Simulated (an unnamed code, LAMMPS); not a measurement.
# Al55Cu45 (at. %) with crystalline order left by the classical run (74 atoms): cheaper and dearer calculations compared, part 3 of 3

One fixed geometry of Al55Cu45 (at. %) with crystalline order left by the classical run (74 atoms) is solved on a ladder of settings. A setting counts as converged where the r.m.s. difference of forces stays under 1 % of the r.m.s. force.

unnamed code; Kohn-Sham DFT, PBE, PAW (set soft_2), plane waves.

The cell: 41 Al and 33 Cu. The quench rate of 5 K/ps is many orders above laboratory rates. The network of bonds at the start is that of the classical potential that made the cell.

So far. Step 9 (Cutoff 250 eV): Forces differ from the reference by 79 meV/Å r.m.s., 18 % of their size, far over a tolerance of 1 %; the energy by +1181 meV/atom and the pressure by +3.2 GPa. The setting is coarser than the default on purpose. Step 10 (Γ point alone): Forces differ from the reference by 127 meV/Å r.m.s., 29 % of their size, far over a tolerance of 1 %; the energy by -150 meV/atom and the pressure by -0.57 GPa. The setting is coarser than the default on purpose.

## Step 11: All settings compared

Each row is set against the plane-wave reference (Kohn-Sham DFT, PBE, PAW (set soft_2), plane waves; r.m.s. force component 0.440 eV/Å). Energies are set beside the reference only for runs with its functional, potentials and electron count. The program adds a Pulay correction for the finite basis to its stress, so pressure follows the cutoff otherwise than in a code without one. Times are for 4 threads of Arm Neoverse V1, shared host. The reference's time includes the DOS, ELF and grids, which some other runs skip.

```csv
run,"Δ force, r.m.s. (meV/Å)",share of r.m.s. force (%),Δ energy (meV/atom),Δ pressure (GPa),cycles,time,host memory (GiB)
reference,-,-,-,-,10,3.9 min,5.9
functional RPBE,28.6,6.50,-,2.71,10,3.6 min,5.9
support functions low,1.00,0.228,-1.83,0.017,15,3.1 min,2.3
dispersion D4,5.53,1.26,-,-4.38,10,3.6 min,5.9
cutoff 500 eV,0.49,0.111,-1.32,-0.0029,10,4.6 min,6.2
support functions medium,1.00,0.228,-1.83,0.017,15,3.1 min,2.3
cutoff 250 eV,78.7,17.9,1181,3.20,11,1.7 min,4.9
Γ point alone,127,29.0,-150,-0.575,12,24 s,1.6
```

## Step 12: The reference in detail

The comparisons rest on this run, so its electronic structure is set out here.

Neighbours are counted within 3.23 Å (Al-Al), 3.23 Å (Al-Cu), 3.23 Å (Cu-Cu).

Length of the force by element and coordination:

```csv
element,coordination,atoms,mean length of the force (eV/Å),spread,least,most
Al,all,41,0.82,0.283,0.275,1.49
Al,10,1,0.503,0,0.503,0.503
Al,11,11,0.884,0.307,0.449,1.49
Al,12,27,0.817,0.275,0.275,1.32
Al,13,2,0.666,0.0326,0.634,0.699
Cu,all,33,0.535,0.285,0.115,1.28
Cu,10,2,0.360,0.0324,0.327,0.392
Cu,11,11,0.508,0.280,0.217,1.28
Cu,12,18,0.550,0.276,0.115,1.15
Cu,13,2,0.726,0.382,0.344,1.11
```

Density of states as counts of states in windows of 1 eV (from the Fermi level), total and the larger projections:

```csv
from (eV),to (eV),total,Cu d,Al p,Al s,Cu s
-14,-11,0.0,0.0,0.0,0.0,0.0
-11,-10,4.2,0.0,0.9,2.0,1.3
-10,-9,8.2,0.1,3.1,3.3,1.7
-9,-8,10.6,0.2,4.8,3.7,1.8
-8,-7,16.3,0.9,8.1,4.9,2.3
-7,-6,18.4,2.4,8.9,4.5,2.4
-6,-5,27.2,9.6,9.9,4.7,2.8
-5,-4,84.5,64.4,12.6,3.4,3.5
-4,-3,166.6,149.4,12.5,2.0,1.7
-3,-2,96.5,80.2,10.8,2.9,1.8
-2,-1,26.8,9.4,11.9,2.9,1.6
-1,0,26.1,4.6,12.3,4.8,2.7
0,1,25.7,2.8,11.0,5.9,3.6
1,2,26.9,1.8,12.9,5.1,3.5
2,3,27.2,1.2,12.1,5.0,4.0
```

The stored curve holds about 485 of the 750 electrons; the rest, give or take the few that broadening carries across the Fermi level, lie in deeper levels below its range.

The levels nearest the highest filled one (over half full), pooled over k-points and spins:

```csv
level less the highest filled one (eV),occupation
-0.0518,1.28
-0.0324,1.19
-0.0235,1.15
-0.0223,1.14
-0.0197,1.13
0,1.03
0.0083,0.987
0.026,0.899
0.0276,0.891
0.0289,0.884
0.0308,0.875
0.0403,0.828
```

Electrostatic potential energy in the ac plane at fractional y = 0.117, with atoms of Al and Cu within 0.2 Å of it. With pseudopotentials it is smooth inside the atoms' cores, unlike the true potential.

Ten even steps from '0' (-41 eV) to '9' (13 eV), each cell a mean:
```
99999876678987789999984000489
99999998999866668999996201699
87678999999768867999999767999
76766899999767767999999999999
66876899999876678998889999998
76667899989998999974237999999
88789997325899999950004899999
99999983000699999951015898778
79999983001699999986468986666
79999997435899877899999976886
79988899989998666689999986776
88766679999997688679999997767
98678768999997677679999999999
98678668999998766789876679999
99766689998889989999767768999
99988899976667999999768867999
56899999867876899999766668986
01699999867876899999987789850
00599999976667999878999999830
13799999998889995213799999962
78999988889999983000699999998
99999866678999984002799999999
99999667768999998657999767999
99999767768999999999996201699
```
Columns run along a (10.2 Å; values clipped at the 3rd and 97th percentile), rows up along c (10.2 Å). Atoms in or near the plane, at fractional coordinates: Al at (0.93, 0.59), Al at (0.14, 0.45), Al at (0.47, 0.88), Al at (0.38, 0.28), Al at (0.78, 0.35), Al at (0.54, 0.50), Cu at (0.84, 0.97), Cu at (0.00, 0.23), Cu at (0.31, 0.66), Cu at (0.70, 0.71), Cu at (0.62, 0.13).

ELF in the ac plane at fractional y = 0.117, with atoms of Al and Cu within 0.2 Å of it. It is the smooth field of the valence electrons, not physical close to the nuclei.

Ten even steps from '0' (0.06) to '9' (0.87), each cell a mean:
```
44456643367765554322211596213
56666555556630135422211353114
65455543345401004432211111125
41003532234410025531112111235
30002542224553355311111222235
63014532112345443212221122246
76545321221123222114851134456
65433212684112222113641255456
55322212573112333311111463002
55433321221134434542112451000
77655553211355200354222452002
88631365322354010044322455446
66301035422355100155444566555
45200035433467633566653455433
34543455444678865556510025422
13566655542247753335400015521
11245445520003542234520046411
63123334520103542223555565214
95112224553136531111244443126
32113334676655421232123332112
11124555666543212684112222211
22235531255432212452112222222
33346400025432221111121111123
33346510036654432111211343113
```
Columns run along a (10.2 Å), rows up along c (10.2 Å). Atoms in or near the plane, at fractional coordinates: Al at (0.93, 0.59), Al at (0.14, 0.45), Al at (0.47, 0.88), Al at (0.38, 0.28), Al at (0.78, 0.35), Al at (0.54, 0.50), Cu at (0.84, 0.97), Cu at (0.00, 0.23), Cu at (0.31, 0.66), Cu at (0.70, 0.71), Cu at (0.62, 0.13).

Within 0.4 eV of the Fermi level the largest share is Al p (48 % of the projected weight).

## Step 13: Local order

Bonds and neighbours are counted at the geometry of the runs.

Density 4.97 g/cm³, 14.47 Å³ an atom.

g(r), total and by pair (bins of 0.1 Å):

```csv
r (Å),total,Al-Al,Al-Cu,Cu-Cu
2.25,0.00,0.00,0.00,0.00
2.35,0.11,0.00,0.11,0.28
2.45,1.08,0.33,0.83,2.85
2.55,3.39,2.01,3.77,4.55
2.65,4.31,3.32,5.04,4.03
2.75,4.29,4.83,4.51,2.89
2.85,2.73,3.24,2.96,1.36
2.95,0.82,1.17,0.72,0.53
3.05,0.90,1.52,0.54,0.85
3.15,0.41,0.41,0.45,0.32
3.25,0.38,0.19,0.60,0.15
3.35,0.50,0.72,0.45,0.28
3.45,0.29,0.43,0.21,0.27
3.55,0.32,0.24,0.35,0.37
3.65,0.33,0.15,0.37,0.47
3.75,0.51,0.65,0.54,0.22
3.85,0.48,0.68,0.38,0.42
3.95,0.68,0.13,1.09,0.49
4.05,0.49,0.68,0.38,0.47
4.15,0.63,0.41,0.88,0.36
4.25,0.64,0.56,0.63,0.78
4.35,0.70,0.75,0.66,0.74
4.45,1.29,0.87,1.53,1.34
4.55,1.68,1.32,1.76,2.04
4.65,1.80,1.55,1.84,2.10
4.75,1.88,2.25,1.81,1.46
4.85,1.68,1.77,1.58,1.79
4.95,1.43,1.75,1.34,1.15
5.05,1.11,0.99,1.11,1.29
```

Neighbours by pair of elements; one cutoff, the widest of the pairs' first minima of g(r), serves all pairs of this metal:

```csv
pair A-B,cutoff (Å),bonds,mean length (Å),spread (Å),shortest (Å),B about A,A about B
Al-Al,3.23,129,2.79,0.163,2.46,6.29,6.29
Al-Cu,3.23,223,2.73,0.164,2.38,5.44,6.76
Cu-Cu,3.23,80,2.68,0.179,2.39,4.85,4.85
```

How many atoms have how many bonded neighbours:

```csv
element,mean,10,11,12,13
Al,11.7,1,11,27,2
Cu,11.6,2,11,18,2
```

Bond length by coordination (bonds to H left out):

```csv
element,coordination,atoms,mean bond length (Å)
Al,10,1,2.83
Al,11,11,2.75
Al,12,27,2.76
Al,13,2,2.81
Cu,10,2,2.64
Cu,11,11,2.69
Cu,12,18,2.72
Cu,13,2,2.78
```

For some of the pairs, g(r) has its first main peak near 2.7 Å (Al-Al), 2.7 Å (Al-Cu) and 2.6 Å (Cu-Cu). By these cutoffs 66 % of Al atoms have 12 and 55 % of Cu atoms have 12 bonded neighbours.

Local excerpt of 12 atoms (numbers count through the whole input) about Al8, which bears the longest force; x, y, z are measured from there.

```csv
atom,x,y,z,distance (Å),bonds,Fx,Fy,Fz (eV/Å)
Al8,0.00,0.00,0.00,0.00,11,0.99,-1.02,0.43
Al35,-1.65,1.82,-0.09,2.46,12,-0.32,1.02,-0.07
Cu44,-1.36,0.05,-2.11,2.51,12,0.25,0.18,-0.52
Al7,-0.04,-2.66,0.43,2.69,11,-0.01,-0.22,0.54
Cu57,-2.01,-0.09,1.83,2.71,11,0.49,0.34,-0.28
Cu58,0.49,1.99,-1.82,2.74,12,0.40,-0.33,0.10
Al4,2.54,0.28,-1.28,2.86,12,0.14,-0.04,-0.71
Al5,2.05,1.94,0.63,2.90,11,-0.59,0.07,0.82
Cu67,2.30,-1.88,0.20,2.98,10,-0.04,0.13,0.37
Al3,-0.13,1.92,2.28,2.98,12,1.10,-0.01,-0.74
Al36,1.72,-0.25,2.44,3.00,12,0.19,-0.30,-0.33
Al24,1.04,-2.01,-2.11,3.10,12,-0.54,-0.33,0.22
```

The column of bonds counts only the pairs Al-Al within 3.23 Å, Al-Cu within 3.23 Å, Cu-Cu within 3.23 Å; other neighbours, such as metal atoms beside each other in a compound, aren't counted, and periodic images can show an atom twice.

## Step 14: Summary of results

```
free energy per atom        : -3252.2967 eV/atom
pressure                    : 0.01028 GPa
r.m.s. force component      : 0.4399 eV/Å
wall time of the 8 DFT runs : 24 min
```

Tightening the reference moves its forces by 0.11 % with a cutoff of 500 eV, within the tolerance. No finished run tests a denser k-mesh on its own, so convergence there is open, and in a cell without a clear gap sampling can be the largest error. Of the other numerical variants, support functions low (0.23 %) and support functions medium (0.23 %) stay within 1 % of the reference; cutoff 250 eV (18 %) and Γ point alone (29 %) lie over 1 %. Among the changes of functional, dispersion, potentials or spin set against this reference, functional RPBE moves the forces most, by 29 meV/Å r.m.s. (6.5 %). Differences between support functions and plane waves include what basis error the plane-wave run still has.

79 levels are partly filled, by over 2 % (on the run's k-points), as in a metal. With the cutoffs above, 66 % of Al atoms have 12 and 55 % of Cu atoms have 12 bonded neighbours.

Caveats: The force components of 0.44 eV/Å r.m.s. reflect the temperature of the frame as well as the gap between the generating potential and DFT. The pressure of a single frame lacks the kinetic term.

[Logs are printed without paths, hosts, clocks, repeated set-up lines and the standing remarks that a program may print on its own settings, such as how far it seeks lower states.]

[Hosts, paths, dates, database ids (printed as entryN), source tags and the programs' standing remarks are cut or masked in the printed files.]
